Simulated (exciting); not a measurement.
**LuBrO: the Lu L₃ edge from the Bethe–Salpeter equation**

Aim: the Lu L₃ absorption edge of LuBrO with the electron–hole interaction treated explicitly, and what each term of the kernel does.

Method: X-ray absorption, core-level Bethe-Salpeter equation, exchange and statically screened direct term, Tamm-Dancoff, all-electron LAPW+lo LDA, in exciting sodium.

### Step 1. Set-up

The structure is tetragonal, space group P4/nmm (No. 129). Conventional cell: a = 3.765 Å, b = 3.765 Å, c = 8.354 Å, α = 90.00°, β = 90.00°, γ = 90.00°. Lu has 4 O at 2.18 Å and 5 Br at 3.12 to 3.85 Å and 8 Lu at 3.47 to 3.76 Å nearest. Nearest to Br lie 5 Lu at 3.12 to 3.85 Å. O has 4 Lu at 2.18 Å nearest. Farther neighbours and most contacts between anions are not listed.

Structure file:

```cif
data_structure
_symmetry_space_group_name_H-M 'P4/nmm:1'
_symmetry_Int_Tables_number 129
_cell_length_a 3.7646
_cell_length_b 3.7646
_cell_length_c 8.3540
_cell_angle_alpha 90.000
_cell_angle_beta 90.000
_cell_angle_gamma 90.000
_cell_volume 118.39
loop_
_atom_site_label
_atom_site_type_symbol
_atom_site_symmetry_multiplicity
_atom_site_Wyckoff_symbol
_atom_site_fract_x
_atom_site_fract_y
_atom_site_fract_z
_atom_site_occupancy
Lu1 Lu 2 c 0.50000 0.00000 0.63276 1
Br1 Br 2 c 0.00000 0.50000 0.82820 1
O1 O 2 b 0.50000 0.50000 0.50000 1
```

Differences between curves are given as r.m.s. difference over r.m.s. height.

### Step 2. The self-consistent potential

The species files are the program's own, with muffin-tin radii set in the input.

input.xml reads:

```
<input>
  <title>LuBrO</title>
  <structure speciespath="." autormt="false" epslat="1.0e-5">
    <crystal>
      <basevect>7.1140629675 0.0000000000 0.0000000000</basevect>
      <basevect>0.0000000000 7.1140629675 0.0000000000</basevect>
      <basevect>0.0000000000 0.0000000000 15.7867720422</basevect>
    </crystal>
    <species speciesfile="Lu.xml" rmt="2.240">
      <atom coord="0.5000000000 0.0000000000 0.6327600000"/>
      <atom coord="0.0000000000 0.5000000000 0.3672400000"/>
    </species>
    <species speciesfile="Br.xml" rmt="2.300">
      <atom coord="0.0000000000 0.5000000000 0.8282000000"/>
      <atom coord="0.5000000000 0.0000000000 0.1718000000"/>
    </species>
    <species speciesfile="O.xml" rmt="1.765">
      <atom coord="0.5000000000 0.5000000000 0.5000000000"/>
      <atom coord="0.0000000000 0.0000000000 0.5000000000"/>
    </species>
  </structure>
  <groundstate do="fromscratch" xctype="LDA_PW" ngridk="4 4 2" rgkmax="7" gmaxvr="14" nempty="8" swidth="0.001" maxscl="100" epsengy="1e-5"/>
</input>
```

Command:

```bash
$ OMP_NUM_THREADS=1 mpirun -n 2 exciting
```

Numbers of over 12 decimals in the logs are rounded to 6 here.

Output:

```text
EXCITING SODIUM started
********************************************************************************
* Ground-state run starting from atomic densities                              *
********************************************************************************
+ Starting initialization                                                      +
[... lattice and species ...]
 Spin treatment                             :    spin-unpolarised
 Number of Bravais lattice symmetries       :      16
[...]
valence-band maximum at    1      0.0000  0.0000  0.0000
     conduction-band minimum at    1      0.0000  0.0000  0.0000
+ Self-consistent loop stopped                                                 +
 STATE.OUT is written
********************************************************************************
* Groundstate module stopped                                                   *
********************************************************************************
 Total time spent (seconds)                 :       210.58
| EXCITING SODIUM stopped                                                      =
[key lines of the parts left out:]
Total energy                               :    -34501.51928920
Fermi energy                               :         0.21510132
```

Wall time 3.5 min (2 MPI ranks of Arm Neoverse V1, shared host).

The mesh shows a gap of 3.90 eV. Core levels (Dirac, from the valence top):

```csv
atom,level,energy (eV)
Lu,3s1/2,-2425.7
Lu,3p1/2,-2210.3
Lu,3p3/2,-1972.3
Lu,3d3/2,-1605.7
Lu,3d5/2,-1553.7
Lu,4s1/2,-476.5
Lu,4p1/2,-388.9
Lu,4p3/2,-334.5
Lu,4d3/2,-190.2
Lu,4d5/2,-180.2
```

### Step 3. A richer basis for the empty states

Each species file gets more local orbitals, built from u and its energy derivative at 0.15 Ha and u at 0.9 Ha.

input.xml is that of step 2.

SPECIES.xml, added lines reads:

```
<lo l="L">  <!-- L = 0, 1, 2, and 3 from Cs on -->
  <wf matchingOrder="0" trialEnergy="0.1500" searchE="false"/>
  <wf matchingOrder="1" trialEnergy="0.1500" searchE="false"/>
  <wf matchingOrder="0" trialEnergy="0.9000" searchE="false"/>
</lo>
```

Command:

```bash
$ OMP_NUM_THREADS=1 mpirun -n 2 exciting
```

Output:

```text
EXCITING SODIUM started
********************************************************************************
* Ground-state run starting from atomic densities                              *
********************************************************************************
+ Starting initialization                                                      +
[... lattice and species ...]
 Spin treatment                             :    spin-unpolarised
 Number of Bravais lattice symmetries       :      16
[...]
valence-band maximum at    1      0.0000  0.0000  0.0000
     conduction-band minimum at    1      0.0000  0.0000  0.0000
+ Self-consistent loop stopped                                                 +
 STATE.OUT is written
********************************************************************************
* Groundstate module stopped                                                   *
********************************************************************************
 Total time spent (seconds)                 :       227.86
| EXCITING SODIUM stopped                                                      =
[key lines of the parts left out:]
Total energy                               :    -34501.52173684
Fermi energy                               :         0.21533850
```

It took 3.8 min on 2 MPI ranks.

Against the first ground state the total energy moves by -11 meV an atom and the gap by 0.00 eV.

### Step 4. Screening, kernels and BSE for Lu atom 1

The absorber has 4 O at 2.18 Å (4-fold, site symmetry 4mm).

Edit input.xml of step 3 so:

```diff
@@ -21,3 +21,19 @@
   </structure>
-  <groundstate do="fromscratch" xctype="LDA_PW" ngridk="4 4 2" rgkmax="7" gmaxvr="14" nempty="8" swidth="0.001" maxscl="100" epsengy="1e-5"/>
+  <groundstate do="skip" xctype="LDA_PW" ngridk="4 4 2" rgkmax="7" gmaxvr="14" nempty="8" swidth="0.001" maxscl="100" epsengy="1e-5"/>
+  <xs xstype="BSE" ngridk="3 3 2" ngridq="3 3 2" vkloff="0.097 0.273 0.493" rgkmax="7" nempty="54" gqmax="3" lmaxapwwf="5" lmaxemat="3" broad="0.08599" tevout="true">
+    <energywindow intv="335.152 336.769" points="439"/>
+    <screening screentype="full" nempty="83"/>
+    <BSE xas="true" xasspecies="1" xasatom="1" xasedge="L3" bsetype="singlet" nstlxas="1 50"/>
+    <qpointset>
+      <qpoint>0 0 0</qpoint>
+    </qpointset>
+    <plan>
+      <doonly task="xsgeneigvec"/>
+      <doonly task="writepmatxs"/>
+      <doonly task="scrgeneigvec"/>
+      <doonly task="scrwritepmat"/>
+      <doonly task="screen"/>
+      <doonly task="scrcoulint"/>
+    </plan>
+  </xs>
 </input>
```

input.xml for the exchange start (cutoff and plan only) reads:

```
  gqmax="2"
  <plan>
    <doonly task="exccoulint"/>
  </plan>
```

input.xml for the last start (plan only) reads:

```
  <plan>
    <doonly task="bse"/>
  </plan>
```

Command:

```bash
$ OMP_NUM_THREADS=1 mpirun -n 2 exciting
$ OMP_NUM_THREADS=1 mpirun -n 2 exciting
$ OMP_NUM_THREADS=2 exciting
```

Output:

```text
| EXCITING SODIUM started for task xsgeneigvec ( 301)                          =
One-shot GS runs for BSE calculations
One-shot GS runs for k+qmt/2 grids
Info(xsgeneigvec): Generating eigenvectors for Q-point      1
Info(xsgeneigvec): Generation of eigenvectors finished
| EXCITING SODIUM started for task writepmatxs ( 320)                          =
Info(writepmatxs): Momentum matrix elements finished
| EXCITING SODIUM started for task scrgeneigvec ( 401)                         =
One-shot GS runs for BSE calculations
One-shot GS runs for k+qmt/2 grids
[...]
Info(setup_bse_block): Setting up RR part of hamiltonian
Info(setup_bse_block): Singlet spin state
Info(bse): Diagonalizing RR Hamiltonian (TDA)
Info(bse): Invoking Lapack routine ZHEEVR
      3600 eigen solutions found in the interval:
         i1=       1 i2=    3600
Info(bse): Writing excition energies and oscillator strengths to text file.
Info(makespectrum_dist): Making spectrum using formula for coupling with time reversed AR basis.
Info(makespectrum_dist): Using formalism for vanishing momentum transfer.
Info(writederived): Writing quantities derived from the macroscopic dielectric function.
Info(bselauncher): Spectrum finished for iqmt=  1
Info(bselauncher): All done for BSE type singlet
```

Elapsed: 28 min, on 2 MPI ranks.

Wall time by task: xsgeneigvec 25 s, writepmatxs 16 s, scrgeneigvec 20 s, scrwritepmat 8.3 s, screen 3.7 min, scrcoulint 4.3 min, exccoulint 18 min, bse 46 s.

The Lu L₃ spectrum of Lu atom 1 (energy from the Kohn–Sham onset, core level to the lowest empty state found on the meshes used, 9131.94 eV; the ground-state mesh sets it, and the shifted mesh has its lowest transition 0.30 eV above it; Im ε scaled to the maximum of the singlet run; cut below the end of the band set):

```csv
E (eV),isotropic,ε ⊥ c,ε ∥ c
-11.5,0.06,0.06,0.06
-11.0,0.06,0.06,0.07
-10.5,0.07,0.07,0.07
-10.0,0.08,0.08,0.08
-9.5,0.09,0.08,0.09
-9.0,0.10,0.09,0.10
-8.5,0.11,0.10,0.11
-8.0,0.12,0.12,0.12
-7.5,0.14,0.13,0.14
-7.0,0.16,0.15,0.16
-6.5,0.18,0.18,0.19
-6.0,0.21,0.21,0.22
-5.5,0.25,0.24,0.26
-5.0,0.29,0.29,0.31
-4.5,0.36,0.34,0.38
-4.0,0.43,0.42,0.46
-3.5,0.53,0.51,0.56
-3.0,0.64,0.62,0.67
-2.5,0.76,0.74,0.78
-2.0,0.87,0.86,0.88
-1.5,0.96,0.96,0.95
-1.0,1.00,1.01,0.98
-0.5,0.99,1.00,0.96
0.0,0.94,0.96,0.90
0.5,0.86,0.89,0.82
1.0,0.78,0.80,0.74
1.5,0.70,0.72,0.66
2.0,0.63,0.64,0.59
2.5,0.56,0.57,0.53
3.0,0.50,0.51,0.48
3.5,0.45,0.46,0.44
4.0,0.41,0.42,0.40
4.5,0.38,0.39,0.38
5.0,0.36,0.36,0.36
5.5,0.35,0.34,0.36
6.0,0.34,0.33,0.35
6.5,0.33,0.33,0.35
7.0,0.33,0.32,0.35
7.5,0.32,0.31,0.35
8.0,0.31,0.30,0.34
8.5,0.30,0.29,0.32
9.0,0.29,0.28,0.30
9.5,0.27,0.27,0.29
10.0,0.26,0.26,0.27
10.5,0.25,0.25,0.26
11.0,0.24,0.24,0.24
11.5,0.24,0.24,0.24
12.0,0.23,0.23,0.23
12.5,0.23,0.23,0.23
13.0,0.23,0.23,0.23
13.5,0.23,0.23,0.23
14.0,0.23,0.23,0.23
14.5,0.23,0.23,0.23
15.0,0.23,0.24,0.22
15.5,0.23,0.24,0.22
16.0,0.23,0.23,0.22
16.5,0.22,0.23,0.21
17.0,0.22,0.22,0.21
17.5,0.21,0.21,0.20
18.0,0.20,0.20,0.19
18.5,0.19,0.19,0.18
19.0,0.18,0.18,0.17
19.5,0.17,0.17,0.16
20.0,0.16,0.16,0.16
20.5,0.15,0.15,0.15
```

Maxima (height): -0.9 eV (1.00).

The Hamiltonian has 3600 rows. The lowest groups of eigenvalues and the brightest ones, on the scale above (the program counts from the shifted mesh's onset, 0.30 eV higher). Core spinors bring spin-forbidden partners, so dark means forbidden by spin or by symmetry, and the shifted mesh splits states that symmetry would keep together:

```
energy (eV)  states within 10 meV  relative strength
     -2.129                     4               0.56
     -1.320                     4               0.65
     -0.935                     8               1.00
     -0.493                     4              0.023
     -0.207                     4              0.012
     -0.125                     4               0.43
      0.008                     4              0.047
      1.129                     8              0.039
      1.148                     4              0.066
```

### Step 5. Independent particles

Edit input.xml of step 4 so:

```diff
@@ -25,3 +25,3 @@
     <screening screentype="full" nempty="83"/>
-    <BSE xas="true" xasspecies="1" xasatom="1" xasedge="L3" bsetype="singlet" nstlxas="1 50"/>
+    <BSE xas="true" xasspecies="1" xasatom="1" xasedge="L3" bsetype="IP" nstlxas="1 50"/>
     <qpointset>
@@ -30,8 +30,3 @@
     <plan>
-      <doonly task="xsgeneigvec"/>
-      <doonly task="writepmatxs"/>
-      <doonly task="scrgeneigvec"/>
-      <doonly task="scrwritepmat"/>
-      <doonly task="screen"/>
-      <doonly task="scrcoulint"/>
+      <doonly task="bse"/>
     </plan>
```

Command:

```bash
$ OMP_NUM_THREADS=2 exciting
```

Output:

```text
| EXCITING SODIUM started for task bse ( 445)                                  =
Info(bselauncher): Init time:    2.383918
Info(bselauncher): Setting up and diagonalizing BSE Hamiltonian.
Info(bselauncher): Using momentum transfer vectors from list :   1 to  1
Info(bselauncher): Distributing qmt-points over   1 processes.
Info(bselauncher): BSE type: IP
Info(bselauncher): Momentum transfer list index: iqmt=  1
Info(bselauncher): Momentum transfer: vqmtl=   0.000   0.000   0.000
Info(bse): Inspecting occupations...
Info(setranges_modxs): Number of non-reduced k-points:       18
[...]
highest unoccupied state:  98
  Opening gap with a scissor of:      0.000/H      0.000/eV
Info(select_transitions): Number of participating transitions:    3600
Info(bse): Selecting transitions...
Info(bse):bsegap (eV):  9132.233818
Info(bse): IP requested, nothing much to do
Info(bse): Writing excition energies and oscillator strengths to text file.
Info(makespectrum_dist): Making spectrum using formula for coupling with time reversed AR basis.
Info(makespectrum_dist): Using formalism for vanishing momentum transfer.
Info(writederived): Writing quantities derived from the macroscopic dielectric function.
Info(bselauncher): Spectrum finished for iqmt=  1
Info(bselauncher): All done for BSE type IP
```

Run time: 3 s. Hardware: 2 threads.

Maxima (height): 3.5 eV (0.79). Against the singlet run the r.m.s. difference is 65 %. Moving the earlier curve by +4.4 eV leaves 17 %. The highest maximum lies at 3.5 eV (0.79), against -0.9 eV (1.00).

### Step 6. Exchange alone

Edit input.xml of step 5 so:

```diff
@@ -25,3 +25,3 @@
     <screening screentype="full" nempty="83"/>
-    <BSE xas="true" xasspecies="1" xasatom="1" xasedge="L3" bsetype="IP" nstlxas="1 50"/>
+    <BSE xas="true" xasspecies="1" xasatom="1" xasedge="L3" bsetype="RPA" nstlxas="1 50"/>
     <qpointset>
```

Command:

```bash
$ OMP_NUM_THREADS=2 exciting
```

Output:

```text
| EXCITING SODIUM started for task bse ( 445)                                  =
Info(bselauncher): Init time:    2.388166
Info(bselauncher): Setting up and diagonalizing BSE Hamiltonian.
Info(bselauncher): Using momentum transfer vectors from list :   1 to  1
Info(bselauncher): Distributing qmt-points over   1 processes.
Info(bselauncher): BSE type: RPA
Info(bselauncher): Momentum transfer list index: iqmt=  1
Info(bselauncher): Momentum transfer: vqmtl=   0.000   0.000   0.000
Info(bse): Inspecting occupations...
Info(setranges_modxs): Number of non-reduced k-points:       18
[...]
Info(setup_bse_block): Setting up RR part of hamiltonian
Info(setup_bse_block): Using RPA approximation
Info(bse): Diagonalizing RR Hamiltonian (TDA)
Info(bse): Invoking Lapack routine ZHEEVR
      3600 eigen solutions found in the interval:
         i1=       1 i2=    3600
Info(bse): Writing excition energies and oscillator strengths to text file.
Info(makespectrum_dist): Making spectrum using formula for coupling with time reversed AR basis.
Info(makespectrum_dist): Using formalism for vanishing momentum transfer.
Info(writederived): Writing quantities derived from the macroscopic dielectric function.
Info(bselauncher): Spectrum finished for iqmt=  1
Info(bselauncher): All done for BSE type RPA
```

Run time: 46 s. Hardware: 2 threads.

Maxima (height): 3.5 eV (0.79). The spectrum is that of the independent-particle run within 1 %.

### Step 7. Broadening

Changed against the first singlet run: half width (eV) from 2.34 to 0.58.

Edit input.xml of step 6 so:

```diff
@@ -22,6 +22,6 @@
   <groundstate do="skip" xctype="LDA_PW" ngridk="4 4 2" rgkmax="7" gmaxvr="14" nempty="8" swidth="0.001" maxscl="100" epsengy="1e-5"/>
-  <xs xstype="BSE" ngridk="3 3 2" ngridq="3 3 2" vkloff="0.097 0.273 0.493" rgkmax="7" nempty="54" gqmax="3" lmaxapwwf="5" lmaxemat="3" broad="0.08599" tevout="true">
+  <xs xstype="BSE" ngridk="3 3 2" ngridq="3 3 2" vkloff="0.097 0.273 0.493" rgkmax="7" nempty="54" gqmax="3" lmaxapwwf="5" lmaxemat="3" broad="0.02131" tevout="true">
     <energywindow intv="335.152 336.769" points="439"/>
     <screening screentype="full" nempty="83"/>
-    <BSE xas="true" xasspecies="1" xasatom="1" xasedge="L3" bsetype="RPA" nstlxas="1 50"/>
+    <BSE xas="true" xasspecies="1" xasatom="1" xasedge="L3" bsetype="singlet" nstlxas="1 50"/>
     <qpointset>
```

Command:

```bash
$ OMP_NUM_THREADS=2 exciting
```

Output:

```text
| EXCITING SODIUM started for task bse ( 445)                                  =
Info(bselauncher): Init time:    2.388517
Info(bselauncher): Setting up and diagonalizing BSE Hamiltonian.
Info(bselauncher): Using momentum transfer vectors from list :   1 to  1
Info(bselauncher): Distributing qmt-points over   1 processes.
Info(bselauncher): BSE type: singlet
Info(bselauncher): Momentum transfer list index: iqmt=  1
Info(bselauncher): Momentum transfer: vqmtl=   0.000   0.000   0.000
Info(bse): Inspecting occupations...
[...]
Info(setup_bse_block): Setting up RR part of hamiltonian
Info(setup_bse_block): Singlet spin state
Info(bse): Diagonalizing RR Hamiltonian (TDA)
Info(bse): Invoking Lapack routine ZHEEVR
      3600 eigen solutions found in the interval:
         i1=       1 i2=    3600
Info(bse): Writing excition energies and oscillator strengths to text file.
Info(makespectrum_dist): Making spectrum using formula for coupling with time reversed AR basis.
Info(makespectrum_dist): Using formalism for vanishing momentum transfer.
Info(writederived): Writing quantities derived from the macroscopic dielectric function.
Info(bselauncher): Spectrum finished for iqmt=  1
Info(bselauncher): All done for BSE type singlet
```

Run time: 46 s. Hardware: 2 threads.

Against the singlet run the r.m.s. difference is 66 %. The highest maximum lies at -1.1 eV (2.44), against -0.9 eV (1.00). Only the width of each line changes; the area stays. A table step wider than the lines misses their tops.

```csv
E (eV),first run,this run
-11.0,0.06,0.02
-10.0,0.08,0.02
-9.0,0.10,0.03
-8.0,0.12,0.03
-7.0,0.16,0.04
-6.0,0.21,0.06
-5.0,0.29,0.10
-4.0,0.43,0.18
-3.0,0.64,0.47
-2.0,0.87,1.48
-1.0,1.00,2.43
0.0,0.94,1.49
1.0,0.78,0.86
2.0,0.63,0.59
3.0,0.50,0.42
4.0,0.41,0.26
5.0,0.36,0.24
6.0,0.34,0.28
7.0,0.33,0.37
8.0,0.31,0.37
9.0,0.29,0.28
10.0,0.26,0.22
11.0,0.24,0.21
12.0,0.23,0.18
13.0,0.23,0.23
14.0,0.23,0.24
15.0,0.23,0.25
16.0,0.23,0.27
17.0,0.22,0.28
18.0,0.20,0.21
19.0,0.18,0.19
20.0,0.16,0.15
```

(Part 1 of 2 ends here.)

[Banner, clock and machine lines of the logs are left out without a mark of their own.]

[Logs are printed without paths, hosts, clocks, repeated set-up lines and the standing remarks that a program may print on its own settings, such as how far it seeks lower states.]

[Hosts, paths, dates, database ids (printed as entryN), source tags and the programs' standing remarks are cut or masked in the printed files.]
